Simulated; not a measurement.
# Puckered GeSe bilayer (AB) in a perpendicular field, part 4 of 4

What dipole does a perpendicular field induce in the puckered GeSe bilayer (AB), and does the gap follow? A positive field points along +c.

Plane-wave DFT, PBE-D3(BJ), built-in PAW (the session's first sound run).

So far. Step 19 (Same geometry, cutoff 420 eV, functional HSE06 (run 2)): The dipole is -0.0944 e·Å. Step 21 (Response at this level): The induced dipole is that of a conductor 10.07 Å thick.

### 22. A changed input

This step: plane-wave DFT, PBE-D3(BJ), built-in PAW.

A run with a changed input: it repeats the earlier run at 0.1 V/Å with basis.ecutwfc to 250 eV.

Input file input.yaml:

```yaml
crystal:
  lattice:
    - [4.3158741467, 0.0, 0.0]
    - [0.0, 3.9295510464, 0.0]
    - [0.0, 0.0, 26.071278662]
  atoms:
    - { symbol: Ge, position: [0.0459451738, 0.0, 0.3452074644] }
    - { symbol: Se, position: [0.4524343159, 0.5, 0.3458589317] }
    - { symbol: Se, position: [0.9536181761, 0.0, 0.4412433424] }
    - { symbol: Ge, position: [0.5480023341, 0.5, 0.4427654303] }
    - { symbol: Ge, position: [0.0480023341, 0.5, 0.5572345697] }
    - { symbol: Se, position: [0.4536181761, 0.0, 0.5587566576] }
    - { symbol: Se, position: [0.9524343159, 0.5, 0.6541410683] }
    - { symbol: Ge, position: [0.5459451738, 0.0, 0.6547925356] }
kpoints:
  mp_grid: { grid: [10, 12, 1] }
  band_path:
    path:
      - [0, 0, 0]
      - [0.5, 0, 0]
      - [0.5, 0.5, 0]
      - [0, 0, 0]
      - [0, 0.5, 0]
      - [0.5, 0.5, 0]
    npoints: 16
hamiltonian:
  xc: pbe
  dispersion: d3bj
scf:
  occupations: { method: fermi_dirac, width: 0.02585 }
  convergence: { dr2_threshold: 1.0e-10 }
efield:
  axis: 3
  dipole_correction: true
  ramp_position: 0.9578
  ramp_width: 0.0844
  amplitude: 0.1
output:
  write_potential: true
  write_density: true
  volumetric_format: npy
basis:
  ecutwfc: "250 eV"
```

Started as:

```sh
dft run input.yaml --threads 4 --pin off --max-ram 12288MiB --backend cpu --events-out ev --progress --plain --runs-dir out
```

Numbers of over 12 decimals in the logs are rounded to 6 here.

The program printed:

```text
Warning: basis.ecutwfc = 250 eV is below the records' recommended 420 eV, and the density's cutoff is lower with it unless basis.ecutrho_ratio is high enough to keep the records' density cutoff: compare with a run at a higher cutoff
[...]
Crystal: 8 atoms, lattice volume = 442.154 Å³
Basis set: ecut = 250 eV, 3991 PW (Γ)
Bands: 72, of which v1, the nominal top of the filled ones, is band 60 counted from 1 (59 counted from 0)
Symmetry: 2 space group operations
k-points: 42 of 120 (time reversal used)
[...]
SCF iter  13: F=-39053.731588 eV  HF=-39053.731588 eV  |F-HF|=4.37e-11  |Δ(HF+E_count)|=  1.89e-10  Δρ=7.05e-8  dr2=4.48e-11  ethr=1.00e-12  p=0.095 e·Å  D=3.90e-2 V/Å  ΔV_dip=-1.02 eV  dr2_dipole=3.50e-13  V_vac-E_F(+/−)=4.69/3.39 eV  ⟨swp⟩=9.3  Hψ=8612  notcnv=0
WARN: efield: at this solve's end the planar-averaged density reaches 7.64e-5 e/Å³ inside the ramp window [0.9194, 0.0806] (bound 1e-5 e/Å³), and -6.48e-5 e/Å³ on another of its planes; by the running means of the window's planes the mean density over a ramp is at most 1.20e-5 e/Å³, which is held to the bound (the quickstart, § The vacuum guard, A window that rings); the window's nearer edge stands 6.90 Å from this s [...]
[...]
SCF 1 converged in 13 iterations: F = -39053.731588 eV  dr2 = 4.48e-11
[...]
SCF converged after 13 iterations
Free energy (F): -39053.731588 eV
[...]
Internal energy: -39053.731588 eV  (E = F + TS)
E sigma→0 (E₀):  -39053.731588 eV
Fermi energy:    1.415348 eV
Dipole field:    D = 0.039031 V/Å  (p = 0.095371 e·Å, saw-weighted, corrected)
Work function:   not extracted (applied field tilts the vacuum); planar V_es + V_field profile in the machine report
[...]
Vacuum region:   at the solve's end the planar-averaged density reaches 7.64e-5 e/Å³ inside the ramp window [0.9194, 0.0806] (bound 1e-5 e/Å³), and -6.48e-5 e/Å³ on another of its planes; by the running means of the window's planes the mean density over a ramp is at most 1.20e-5 e/Å³, which is held to the bound (the quickstart, § The vacuum guard, A window that rings)
[...]
--- Band table (eV; the first three rows and the last of 42) ---
  k-point 0: bands = [... 56 lower, -0.9400, -0.7723, 0.2360, 0.3379, 2.0774, 3.3958, 3.5880, 3.6579, ... 8 higher]
  k-point 1: bands = [... 56 lower, -0.8094, -0.6791, 0.2423, 0.3335, 2.0818, 3.4562, 3.7518, 3.8765, ... 8 higher]
  k-point 2: bands = [... 56 lower, -0.5520, -0.5091, 0.2219, 0.2754, 2.1122, 3.3423, 3.6764, 3.7117, ... 8 higher]
  k-point 41: bands = [... 56 lower, -0.8861, -0.8762, -0.8405, -0.8270, 3.8182, 3.8571, 3.9655, 4.0307, ... 8 higher]
```

The job ended after 43 s (4 threads of Arm Neoverse V1, shared host; peak memory 0.98 GiB).

| quantity | this run | earlier run | difference |
| --- | --- | --- | --- |
| dipole along the normal (e·Å) | 0.09537 | 0.09544 | -7.4e-5 |
| gap along the path (eV) | 1.157 | 1.141 | 0.015 |
| smallest direct gap along the path (eV) | 1.157 | 1.141 | 0.016 |
| gap on the k-mesh (eV) | 1.173 | 1.157 | 0.016 |

What moves beyond 0.01 in its unit (for the dipole 0.5 % and 5e-5 e·Å): gap on the k-mesh (+0.016 eV), smallest direct gap along the path (+0.016 eV) and gap along the path (+0.0154 eV).

With this change the program also warns of density in the ramp of the sawtooth; these numbers are not the system's.

### 23. A changed input: basis.ecutrho_ratio = 8

Another changed input: it repeats the earlier run at 0.1 V/Å with basis.ecutrho_ratio to 8.

input.yaml, as its differences from that of step 22:

```diff
@@ -42,2 +42,2 @@
 basis:
-  ecutwfc: "250 eV"
+  ecutrho_ratio: 8
```

The program printed:

```text
[...]
Crystal: 8 atoms, lattice volume = 442.154 Å³
Basis set: ecut = 420 eV, 8661 PW (Γ)
Bands: 72, of which v1, the nominal top of the filled ones, is band 60 counted from 1 (59 counted from 0)
Symmetry: 2 space group operations
k-points: 42 of 120 (time reversal used)
[...]
SCF iter  15: F=-39060.271094 eV  HF=-39060.271094 eV  |F-HF|=2.04e-10  |Δ(HF+E_count)|=  7.28e-11  Δρ=3.93e-8  dr2=4.24e-11  ethr=1.00e-12  p=0.095 e·Å  D=3.91e-2 V/Å  ΔV_dip=-1.02 eV  dr2_dipole=6.35e-12  V_vac-E_F(+/−)=4.66/3.35 eV  ⟨swp⟩=1.0  Hψ=6019  notcnv=0
[...]
SCF 1 converged in 15 iterations: F = -39060.271094 eV  dr2 = 4.24e-11
[...]
SCF converged after 15 iterations
Free energy (F): -39060.271094 eV
[...]
Internal energy: -39060.271094 eV  (E = F + TS)
E sigma→0 (E₀):  -39060.271094 eV
Fermi energy:    1.449751 eV
Dipole field:    D = 0.039062 V/Å  (p = 0.095448 e·Å, saw-weighted, corrected)
Work function:   not extracted (applied field tilts the vacuum); planar V_es + V_field profile in the machine report
[...]
--- Band table (eV; the first three rows and the last of 42) ---
  k-point 0: bands = [... 56 lower, -0.9113, -0.7441, 0.2702, 0.3725, 2.1025, 3.4169, 3.6072, 3.6604, ... 8 higher]
  k-point 1: bands = [... 56 lower, -0.7795, -0.6496, 0.2763, 0.3682, 2.1063, 3.4821, 3.7694, 3.8783, ... 8 higher]
  k-point 2: bands = [... 56 lower, -0.5198, -0.4777, 0.2559, 0.3094, 2.1369, 3.3711, 3.7026, 3.7361, ... 8 higher]
  k-point 41: bands = [... 56 lower, -0.8560, -0.8474, -0.8106, -0.7986, 3.8417, 3.8803, 3.9887, 4.0532, ... 8 higher]
```

Run time: 99 s. Hardware: 4 threads; peak memory 2 GiB; 6.5 min of CPU time.

Numbers from this step:

```
gap on the k-mesh                  : 1.157 eV
dipole along the normal            : 0.09545 e·Å
gap along the path                 : 1.141 eV
smallest direct gap along the path : 1.141 eV
gap, the smaller of path and mesh  : 1.141 eV
```

The electronic bands at the labelled points (eV, zero at the Fermi level of the run, which the smearing sets inside the gap):

| point | band 57 | band 58 | band 59 | band 60 | band 61 | band 62 | band 63 | band 64 |
| --- | --- | --- | --- | --- | --- | --- | --- | --- |
| Γ | -2.36 | -2.19 | -1.18 | -1.08 | 0.65 | 1.97 | 2.16 | 2.21 |
| halfway | -1.82 | -1.57 | -1.20 | -1.15 | 0.93 | 1.21 | 1.68 | 2.17 |
| X | -1.20 | -1.18 | -0.90 | -0.88 | 0.85 | 0.86 | 1.23 | 1.25 |
| halfway | -2.19 | -2.19 | -1.71 | -1.70 | 1.89 | 1.91 | 2.86 | 2.88 |
| S | -2.31 | -2.30 | -2.26 | -2.25 | 2.39 | 2.43 | 2.54 | 2.60 |
| halfway | -1.96 | -1.92 | -1.22 | -0.99 | 0.85 | 1.14 | 1.72 | 1.86 |
| Γ | -2.36 | -2.19 | -1.18 | -1.08 | 0.65 | 1.97 | 2.16 | 2.21 |
| halfway | -1.78 | -1.69 | -1.30 | -1.25 | 0.80 | 1.26 | 1.48 | 2.03 |
| Y | -1.67 | -1.56 | -1.53 | -1.46 | 0.80 | 0.84 | 0.93 | 0.94 |
| halfway | -2.38 | -2.14 | -2.08 | -1.81 | 1.64 | 1.90 | 2.34 | 2.38 |
| S | -2.31 | -2.30 | -2.26 | -2.25 | 2.39 | 2.43 | 2.54 | 2.60 |

| quantity | this run | earlier run | difference |
| --- | --- | --- | --- |
| dipole along the normal (e·Å) | 0.09545 | 0.09544 | 3.3e-6 |
| gap along the path (eV) | 1.141 | 1.141 | -9.0e-6 |
| smallest direct gap along the path (eV) | 1.141 | 1.141 | -9.0e-6 |
| gap on the k-mesh (eV) | 1.157 | 1.157 | -9.6e-6 |

Nothing in the table moves by 0.01 in its unit (for the dipole 0.5 % and 5e-5 e·Å).

### 24. Results

| Property | Result |
| --- | --- |
| gap without field | 1.15 eV |
| ionisation energy, upper face | 4.61 eV |
| electron affinity, upper face | 3.46 eV |
| equivalent conductor thickness, atoms held | 10.2 Å |
| equivalent conductor thickness, LDA | 10.2 Å |
| equivalent conductor thickness, PBE | 10.2 Å |
| equivalent conductor thickness, r2SCAN | 10.1 Å |
| equivalent conductor thickness, HSE06 | 10.1 Å |

What this shows: The induced dipole equals that of a perfect conductor 10.18 Å thick, while the outer atoms lie 8.07 Å apart; an out-of-plane ε follows only once a thickness t is chosen, by 1 − 1/ε = 10.18 Å / t. The gap goes from 1.15 eV to 0.99 eV at 0.5 V/Å. Across the functionals the thickness runs from 10.06 to 10.18 Å; those runs use a coarser k-mesh, so they are to be compared with each other. With the field reversed the gap is 1.07 eV at -0.3 V/Å. Semilocal functionals give gaps that are too small, and excitons are not included. Spin-orbit coupling is left out.

[Logs are printed without paths, hosts, clocks, repeated set-up lines and the standing remarks that a program may print on its own settings, such as how far it seeks lower states.]

[Hosts, paths, dates, database ids (printed as entryN), source tags and the programs' standing remarks are cut or masked in the printed files.]

[Maps of the electrostatic potential energy from the program leave out the sawtooth potential of an applied field or a dipole correction, so their vacuum need not be flat; planar profiles and work functions include it.]
